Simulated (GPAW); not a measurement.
# Screening of a field by 1T-SnSTe monolayer, part 2 of 2

Wanted: the out-of-plane polarisability of 1T-SnSTe monolayer.

GPAW 26.7.0; GPAW, PAW setups; layer in a repeated cell with vacuum, relaxation of atoms and in-plane cell (the session's first sound run).

So far. Step 5 (In a field): The dipole is now -0.0902 e Å, against -0.051 in the run without a field. Step 8 (Field on): The dipole is now -0.0104 e Å, against -0.051 in the run without a field.

## Step 9: Field on

Level of this step: GPAW, PAW setups; slab in vacuum (GPAW).

File run.py:

```python
import json
import numpy as np
from ase import Atoms
from gpaw import GPAW, PW
from gpaw.external import ConstantElectricField

slab = Atoms(
    ['Te', 'Sn', 'S'],
    positions=[
        [1.94155, 1.12095, 8.00000],
        [-0.00000, 0.00000, 9.89546],
        [-0.00000, 2.24190, 11.31573]],
    cell=[[3.8831, -0.0, 0.0], [-1.94155, 3.36287, 0.0], [0.0, 0.0, 19.3157]],
    pbc=[True, True, False])

slab.calc = GPAW(mode=PW(400), xc='PBE', kpts={'size': (9, 9, 1), 'gamma': True},
                 occupations={'name': 'fermi-dirac', 'width': 0.05}, nbands='200%',
                 convergence={'density': 1e-05}, maxiter=200,
                 poissonsolver={'dipolelayer': 'xy'},
                 external=ConstantElectricField(0.2, [0, 0, 1]),
                 symmetry={'tolerance': 1e-3}, txt='slab.txt')
result = {}
energy = slab.get_potential_energy()
fermi = slab.calc.get_fermi_level()
v = slab.calc.get_electrostatic_potential().mean((0, 1)) - fermi
n = slab.calc.get_pseudo_density().mean((0, 1))
L = slab.cell[2, 2]
z = np.arange(len(v)) * L / len(v)
low, high = slab.positions[:, 2].min(), slab.positions[:, 2].max()
below, above = np.interp([low - 5.8, high + 5.8], z, v)
slopes = [np.interp(x, z, np.gradient(v, z)) for x in (low - 5.8, high + 5.8)]
eps = np.array([[slab.calc.get_eigenvalues(k, s) for k in range(len(slab.calc.get_ibz_k_points()))]
                for s in range(slab.calc.get_number_of_spins())]) - fermi
top, bottom = eps[eps < 0].max(), eps[eps > 0].min()
dipole = slab.get_dipole_moment()[2]
print(f'energy {energy:.4f} eV, Fermi level {fermi:.4f} eV, dipole {dipole:.5f} e A')
print(f'potential 5.8 A off the faces, from the Fermi level: lower {below:.4f} eV, upper {above:.4f} eV')
print(f'slope of the potential there: lower {slopes[0]:.5f}, upper {slopes[1]:.5f} eV/A')
print(f'nearest levels on the mesh: {top:.4f} and {bottom:.4f} eV')
print('magnetic moment', round(slab.get_magnetic_moment(), 3))
result.update(energy=energy, fermi=fermi, dipole=dipole, below=below, above=above, slopes=slopes, edges=[top, bottom],
              z=z.tolist(), v=v.tolist(), n=n.tolist(), positions=slab.positions.tolist(),
              forces=slab.get_forces(apply_constraint=False).tolist(), moments=slab.get_magnetic_moments().tolist())
json.dump(result, open('result.json', 'w'))
```

Started as:

```console
$ OMP_NUM_THREADS=1 OPENBLAS_NUM_THREADS=1 python run.py
```

Output:

```text
energy -11.6709 eV, Fermi level -1.6694 eV, dipole 0.02951 e A
potential 5.8 A off the faces, from the Fermi level: lower 5.4191 eV, upper 5.0101 eV
slope of the potential there: lower -0.00003, upper 0.00001 eV/A
nearest levels on the mesh: -0.2143 and 0.0382 eV
magnetic moment 0.0
```

Elapsed: 88 s, on 1 thread of Arm Neoverse V1, shared host; peak memory 0.31 GiB.

Electrostatic potential energy of an electron (without an applied field's), less the Fermi level, planar mean against z:

```tsv
z (Å)	electrostatic potential energy of an electron (without an applied field's), less the Fermi level, planar mean (eV)
0	5.21
1	5.42
2	5.42
3	5.42
4	5.42
5	5.40
6	5.20
7	2.02
8	-15.9
9	-2.61
10	-14.1
11	-8.43
12	0.877
13	4.83
14	5.00
15	5.01
16	5.01
17	5.01
18	5.01
19	5.05
```

The dipole is now 0.0295 e Å, against -0.051 in the run without a field.

## Step 10: Field on

run.py, as its differences from that of step 9:

```diff
@@ -19,3 +19,3 @@
                  poissonsolver={'dipolelayer': 'xy'},
-                 external=ConstantElectricField(0.2, [0, 0, 1]),
+                 external=ConstantElectricField(0.3, [0, 0, 1]),
                  symmetry={'tolerance': 1e-3}, txt='slab.txt')
```

Output:

```text
energy -11.6759 eV, Fermi level -1.6900 eV, dipole 0.06951 e A
potential 5.8 A off the faces, from the Fermi level: lower 5.7238 eV, upper 4.7606 eV
slope of the potential there: lower -0.00004, upper 0.00001 eV/A
nearest levels on the mesh: -0.2098 and 0.0375 eV
magnetic moment 0.0
```

Wall time 93 s (1 thread); peak memory 0.31 GiB.

The dipole is now 0.0695 e Å, against -0.051 in the run without a field.

## Step 11: The series

The members are put on one axis.

This step: induced dipole against applied field (GPAW 26.7.0).

The dipole along the normal by field:

```tsv
field (V/Å)	dipole along the normal (e·Å)
-0.200	-0.130
-0.100	-0.0902
-0.050	-0.0703
0.000	-0.0507
0.050	-0.0304
0.100	-0.0104
0.200	0.0295
0.300	0.0695
```

## Step 12: A changed run

One more run, with changed settings.

This step: GPAW, PAW setups; slab in vacuum (GPAW 26.7.0).

run.py, as its differences from that of step 10:

```diff
@@ -4,3 +4,2 @@
 from gpaw import GPAW, PW
-from gpaw.external import ConstantElectricField
 
@@ -15,7 +14,6 @@
 
-slab.calc = GPAW(mode=PW(400), xc='PBE', kpts={'size': (9, 9, 1), 'gamma': True},
+slab.calc = GPAW(mode=PW(100), xc='PBE', kpts={'size': (9, 9, 1), 'gamma': True},
                  occupations={'name': 'fermi-dirac', 'width': 0.05}, nbands='200%',
-                 convergence={'density': 1e-05}, maxiter=200,
+                 convergence={'density': 1e-05}, maxiter=75,
                  poissonsolver={'dipolelayer': 'xy'},
-                 external=ConstantElectricField(0.3, [0, 0, 1]),
                  symmetry={'tolerance': 1e-3}, txt='slab.txt')
```

Output:

```text
energy 92.3533 eV, Fermi level -2.9453 eV, dipole -0.09639 e A
potential 5.8 A off the faces, from the Fermi level: lower 6.6469 eV, upper 7.6566 eV
slope of the potential there: lower -0.13805, upper 0.08929 eV/A
nearest levels on the mesh: -0.0141 and 0.1247 eV
magnetic moment 0.0
```

Run time: 7.4 s. Hardware: 1 thread; peak memory 0.13 GiB.

The run finished. A setting was moved off its sound value on purpose, so it serves as a test and not as the result.

The fault put into the input: a cutoff far too low (ecut = 100).

The two runs compared:

```tsv
quantity	this run	sound run	difference
dipole along the normal (e·Å)	-0.096389	-0.050679	-0.0457
```

The two runs differ clearly in the dipole along the normal: -0.0964 e·Å against -0.0507 e·Å.

## Step 13: Results

```yaml
work_function_upper_and_lower_face: 5.513 and 4.815 eV
dipole_along_the_normal: -0.0507 e Å
induced_dipole_per_field: 0.399 e Å per V/Å
out_of_plane_polarisability_per_area_alpha_eps_0_a: 5.53 Å
```

The field induces 0.399 e Å per V/Å, a polarisable thickness α/(ε0 A) of 5.53 Å beside 3.32 Å between the outermost nuclei. A perfect conductor would give the distance between its two image planes; a dielectric of thickness t gives t(1 - 1/ε). The two faces differ by 0.70 eV, the step that the slab's dipole makes (e p/(ε0 A) gives 0.70 eV), so the dipole layer is needed. The induced dipole is linear in the field over this range. The starting lattice was a guess from atomic radii; the relaxation moved it by 4 %. The relaxation of atoms and cell ran in a fully periodic cell without the dipole layer, so the atoms of this polar layer felt a small spurious field. The layer's cell and atoms come from the relaxation; spin-orbit coupling and temperature are left out.

[Logs are printed without paths, hosts, clocks, repeated set-up lines and the standing remarks that a program may print on its own settings, such as how far it seeks lower states.]

[Hosts, paths, dates, database ids (printed as entryN), source tags and the programs' standing remarks are cut or masked in the printed files.]
